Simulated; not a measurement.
# Calculated records

```
! title: Phonons of SbRh3C (Rh3SbC antiperovskite)
! method: DFT PBE, scalar-relativistic, plane waves, PAW
! program: unnamed code
! settings of one run: cutoff 420 eV, 6×6×6 k-mesh, Methfessel-Paxton occupations, smearing width 0.2 eV, 2×2×2 q-mesh
! cost: 6 runs, 8.3 min in all on 4 threads of Arm Neoverse V1, shared host (the runs of this entry)
! notes: The structure was built from a prototype and need not be the compound’s stable phase. The program’s warnings: vibrations at or below zero. The structure is a hand-built model. The structure was built by hand as an ordered model, and its stability against other phases was not tested.
! phonon run of the rows without a label of their own: PBE, q 2×2×2, k 6×6×6
! softest mode on the q mesh: -162 cm⁻¹ at q = (0, 0, 0)
! highest frequency, solved or plainly interpolated: 591 cm⁻¹
CELL_PARAMETERS angstrom
4.15821 0.00000 0.00000
0.00000 4.15821 0.00000
0.00000 0.00000 4.15821
ATOMIC_POSITIONS crystal
Sb 0.00000 0.00000 0.00000
Rh 0.50000 0.50000 0.00000
Rh 0.50000 0.00000 0.50000
Rh 0.00000 0.50000 0.50000
C 0.50000 0.50000 0.50000
```

[Logs are printed without paths, hosts, clocks, repeated set-up lines and the standing remarks that a program may print on its own settings, such as how far it seeks lower states.]

[Hosts, paths, dates, database ids (printed as entryN), source tags and the programs' standing remarks are cut or masked in the printed files.]
